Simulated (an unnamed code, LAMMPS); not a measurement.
**Liquid Mg44Si45Fe11 (at. %) from a run at 1500 K (62 atoms), the frame at 120 fs of a trajectory (instantaneous temperature 578 K)**

This is the frame at 120 fs of a trajectory (instantaneous temperature 578 K). Method: Kohn-Sham DFT, PBE, PAW (set soft_2), plane waves (unnamed code); cutoff 420 eV, Γ point, gaussian smearing of 0.05 eV, spin polarised, started with 7 parallel moments, ending at 14.0 μB in the cell; density 2.05 g/cm³.

Extended XYZ; positions in Å, forces in eV/Å:

```xyz
62
Lattice="11.404 0.000 0.000 0.000 11.404 0.000 0.000 0.000 11.404" Properties=species:S:1:pos:R:3:forces:R:3 pbc="T T T"
Mg 10.146 6.358 0.094 0.034 -0.304 0.372
Mg 5.428 3.575 0.432 0.558 0.158 0.126
Mg 4.829 1.982 9.060 0.048 -0.212 -0.185
Mg 0.412 1.374 2.972 0.427 0.059 -0.087
Mg 6.612 6.625 0.478 -0.408 -0.066 0.173
Mg 9.171 2.536 7.957 -0.384 -0.213 -0.075
Mg 4.758 0.243 1.038 0.795 0.316 0.267
Mg 4.638 4.882 5.612 -0.035 -0.003 -0.237
Mg 2.600 5.206 2.873 0.106 0.012 0.386
Mg 10.996 9.688 2.060 0.094 0.256 0.021
Mg 6.976 7.059 6.141 -0.033 0.140 0.042
Mg 1.780 5.377 0.048 -0.182 -0.036 -0.627
Mg 2.618 11.092 5.730 0.062 0.102 0.084
Mg 2.846 2.619 4.802 0.350 -0.214 -0.073
Mg 9.199 3.525 0.109 -0.271 -0.059 -0.383
Mg 0.385 1.902 6.625 0.108 -0.292 -0.456
Mg 1.566 4.729 7.301 0.229 0.132 0.235
Mg 2.518 8.644 3.670 0.098 -0.382 -0.020
Mg 11.112 9.079 7.865 -0.088 0.004 -0.114
Mg 9.545 5.842 8.094 0.015 -0.026 -0.037
Mg 2.031 0.746 10.953 -0.444 -1.100 0.186
Mg 10.157 7.939 4.537 -0.223 0.109 0.095
Mg 4.733 5.695 8.512 0.046 0.185 0.148
Mg 1.679 8.902 10.636 0.550 0.473 0.251
Mg 4.220 9.444 7.996 0.031 0.182 0.006
Mg 6.999 10.387 8.849 -0.216 0.089 -0.083
Mg 7.917 10.222 0.509 0.153 -0.368 -0.273
Si 2.848 2.892 0.942 -0.035 0.084 0.109
Si 8.940 10.756 7.073 0.223 0.122 -0.207
Si 0.128 2.152 9.416 0.123 -0.408 -0.480
Si 10.060 0.828 0.834 0.240 -0.164 0.120
Si 6.793 0.753 3.148 -0.669 0.747 0.033
Si 9.849 4.725 3.628 -0.034 0.062 -0.139
Si 7.862 10.002 3.308 -0.144 -0.778 0.571
Si 7.659 1.487 1.047 0.005 0.479 -0.100
Si 11.262 4.097 1.753 0.049 0.428 -0.155
Si 4.726 8.601 1.946 -0.096 0.362 0.076
Si 7.600 1.491 10.018 -0.519 0.032 0.101
Si 3.593 7.489 6.209 0.424 -0.149 -0.086
Si 0.521 6.792 9.363 -0.120 -0.203 0.061
Si 5.395 8.916 4.455 -0.819 -0.111 -0.176
Si 10.507 8.899 10.975 -0.655 0.530 -0.200
Si 1.489 11.082 8.317 0.058 0.367 0.199
Si 1.262 7.165 5.523 0.090 0.079 -0.047
Si 5.899 4.343 3.167 -0.200 0.311 -0.297
Si 7.210 4.400 9.067 -0.070 -0.005 -0.101
Si 5.532 0.732 6.551 -0.005 0.345 0.648
Si 2.290 3.035 9.810 0.659 0.986 -0.112
Si 9.589 10.763 4.801 0.136 -0.174 -0.199
Si 2.614 10.452 1.732 -0.404 -0.590 -0.104
Si 9.820 2.462 4.472 -0.618 -0.459 0.454
Si 6.418 3.078 6.908 0.254 0.087 0.274
Si 7.686 5.954 3.555 -0.066 -0.056 0.248
Si 10.876 5.514 5.652 -0.115 -0.045 0.519
Si 8.473 7.784 2.138 0.327 0.168 0.346
Fe 9.023 0.676 2.957 0.933 0.018 -0.239
Fe 6.099 2.451 4.702 -1.212 -0.051 -0.250
Fe 7.922 1.194 5.570 0.192 -0.070 0.052
Fe 7.728 4.095 5.079 0.095 0.062 0.208
Fe 5.169 11.401 4.484 -1.012 -0.272 -0.513
Fe 7.819 2.968 3.000 0.653 -0.312 -0.461
Fe 6.852 10.321 5.688 0.912 -0.363 0.103
```

In the spin-polarised runs the search for a state of lower energy was switched off. The network of bonds at the start is that of the classical potential that made the cell, and needn't be the one that DFT or experiment would give. The run was spin polarised, started with 7 parallel moments, ending at 14.0 μB in the cell; that starting order needn't be the real material's, and it bears on forces, charges and levels. Only the Γ point is sampled, in a cell whose shortest periodic width is 11 Å.

The r.m.s. force component is 0.342 eV/Å; the longest force, 1.24 eV/Å, acts on Fe57. The energy lies 132.9 meV/atom below that of the first step of this run.

Measured cost: 46 min on 8 threads of Arm Neoverse V1, shared host (unnamed code, dynamics of 90 steps, PBE, spin-polarised, Mg27Fe7Si28, 62 atoms, k-mesh 1×1×1, cutoff 420 eV).

[Logs are printed without paths, hosts, clocks, repeated set-up lines and the standing remarks that a program may print on its own settings, such as how far it seeks lower states.]

[Hosts, paths, dates, database ids (printed as entryN), source tags and the programs' standing remarks are cut or masked in the printed files.]
